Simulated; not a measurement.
# Simulated STM of Pd(111)-(2x1)-Ce surface alloy

What would an STM show on Pd(111)-(2x1)-Ce surface alloy at several biases?

Program: an electronic-structure code. Level of theory: plane-wave DFT, PBE, built-in PAW, in the first sound run; inputs show where later runs differ. Results are calculated unless marked as measured.

### 1. Set-up

The cell holds 8 atoms: 7 Pd and 1 Ce. Its edges and angles: a = 5.501 Å, b = 2.751 Å, c = 25.078 Å, α = 90.0°, β = 90.0°, γ = 60.0°. Vacuum lies along c.

### 2. Relaxing the slab

The structure is relaxed first, because levels and dipoles at a surface follow the positions of the outer atoms.

File input.yaml:

```yaml
crystal:
  lattice:
    - [5.5012907576, 0.0, 0.0]
    - [1.3753226894, 2.3821287749, 0.0]
    - [0.0, 0.0, 25.0776776414]
  atoms:
    - { symbol: Pd, position: [0.0, 0.0, 0.3389468563] }
    - { symbol: Pd, position: [0.5, 0.0, 0.3389468563] }
    - { symbol: Pd, position: [0.16666667, 0.33333333, 0.4285042938] }
    - { symbol: Pd, position: [0.66666667, 0.33333333, 0.4285042938] }
    - { symbol: Pd, position: [0.33333333, 0.66666667, 0.5180617312] }
    - { symbol: Pd, position: [0.83333333, 0.66666667, 0.5180617312] }
    - { symbol: Pd, position: [0.0, 0.0, 0.6076191687] }
    - { symbol: Ce, position: [0.5, 0.0, 0.6610531437] }
kpoints:
  mp_grid: { grid: [6, 11, 1] }
hamiltonian:
  xc: pbe
scf:
  occupations: { method: fermi_dirac, width: 0.1 }
  convergence: { dr2_threshold: 1.0e-08 }
efield:
  axis: 3
  dipole_correction: true
  ramp_position: 0.97
  ramp_width: 0.06
relax:
  f_tol: 0.015
  max_steps: 90
  constraints: [{ sites: [0, 1, 2, 3] }]
output:
  write_potential: true
  write_density: true
  volumetric_format: npy
```

On the command line:

```console
dft run input.yaml --threads 4 --pin off --max-ram 6144MiB --backend cpu --events-out ev --progress --plain --runs-dir out
```

Then come: band densities for the images; another functional: hamiltonian.xc = "r2scan"; another functional: hamiltonian.xc = "lda"; A changed input; varying the input. Settings of the main run: cutoff 420 eV, 12×24×1 k-mesh, Fermi-Dirac occupations, smearing width 0.05 eV, surface Pd(111)-(2x1)-Ce surface alloy, biases (-0.2, -0.7, -1.5, 0.2, 0.7, 1.5) V, heights (3, 5) Å, PAW set soft 2.

Before running: what should come out for the empty states, sample bias +0.2 V, setpoint the mean density at 5 Å; and empty states, sample bias +0.7 V, setpoint the mean density at 3 Å?

The bright spots lie over a site between the upper atoms or, by bias and height, over Pd in the filled states and over a site between the upper atoms in the empty states, with corrugations from 0.11 to 0.69 Å. Between 3 and 5 Å the density falls as exp(−2κz) with κ from 0.72 to 1.07 Å⁻¹, so the current drops by a factor of 4.3 to 8.4 per ångström. The Tersoff-Hamann model takes an s-wave tip and leaves out forces between tip and sample.

* work function: 3.27 eV
* filled states, sample bias -0.2 V, setpoint the mean density at 3 Å: corrugation 0.66 Å, highest 1.4 Å off the nearest upper atom (Ce)
* filled states, sample bias -0.2 V, setpoint the mean density at 5 Å: corrugation 0.29 Å, highest over Pd
* filled states, sample bias -0.7 V, setpoint the mean density at 3 Å: corrugation 0.64 Å, highest over Pd
* filled states, sample bias -0.7 V, setpoint the mean density at 5 Å: corrugation 0.31 Å, highest over Pd
* filled states, sample bias -1.5 V, setpoint the mean density at 3 Å: corrugation 0.57 Å, highest over Pd
* filled states, sample bias -1.5 V, setpoint the mean density at 5 Å: corrugation 0.25 Å, highest over Pd
* empty states, sample bias +0.2 V, setpoint the mean density at 3 Å: corrugation 0.42 Å, highest 1.4 Å off the nearest upper atom (Ce)
* empty states, sample bias +0.2 V, setpoint the mean density at 5 Å: corrugation 0.11 Å, highest 1.4 Å off the nearest upper atom (Ce)
* empty states, sample bias +0.7 V, setpoint the mean density at 3 Å: corrugation 0.69 Å, highest 1.3 Å off the nearest upper atom (Ce)
* empty states, sample bias +0.7 V, setpoint the mean density at 5 Å: corrugation 0.22 Å, highest 1.3 Å off the nearest upper atom (Ce)
* empty states, sample bias +1.5 V, setpoint the mean density at 5 Å: corrugation 0.12 Å, highest 1.4 Å off the nearest upper atom (Ce)

The in-plane cell was held at the value typed in, not relaxed. The main runs have no spin polarisation; a magnetic state could lie lower and would change these results. Spin-orbit coupling is left out, which matters for the bands of elements this heavy.

Wall times in the study that this comes from, which may hold more runs than are used here (CePd7, 8 atoms), all on 4 threads of Arm Neoverse V1, shared host:

| run | level | k-mesh | cutoff | wall time |
| --- | --- | --- | --- | --- |
| relaxation of atoms | PBE | 6×11×1 | 420 eV | 3.9 min |
| SCF and DOS | PBE | 12×24×1 | 420 eV | 5.3 min |
| SCF | r2SCAN | 12×24×1 | 500 eV | 20 min |
| SCF | LDA | 12×24×1 | 420 eV | 4.9 min |
| SCF (altered settings) | PBE | 3×6×1 | 420 eV | 13 s |

[Logs are printed without paths, hosts, clocks, repeated set-up lines and the standing remarks that a program may print on its own settings, such as how far it seeks lower states.]

[Hosts, paths, dates, database ids (printed as entryN), source tags and the programs' standing remarks are cut or masked in the printed files.]
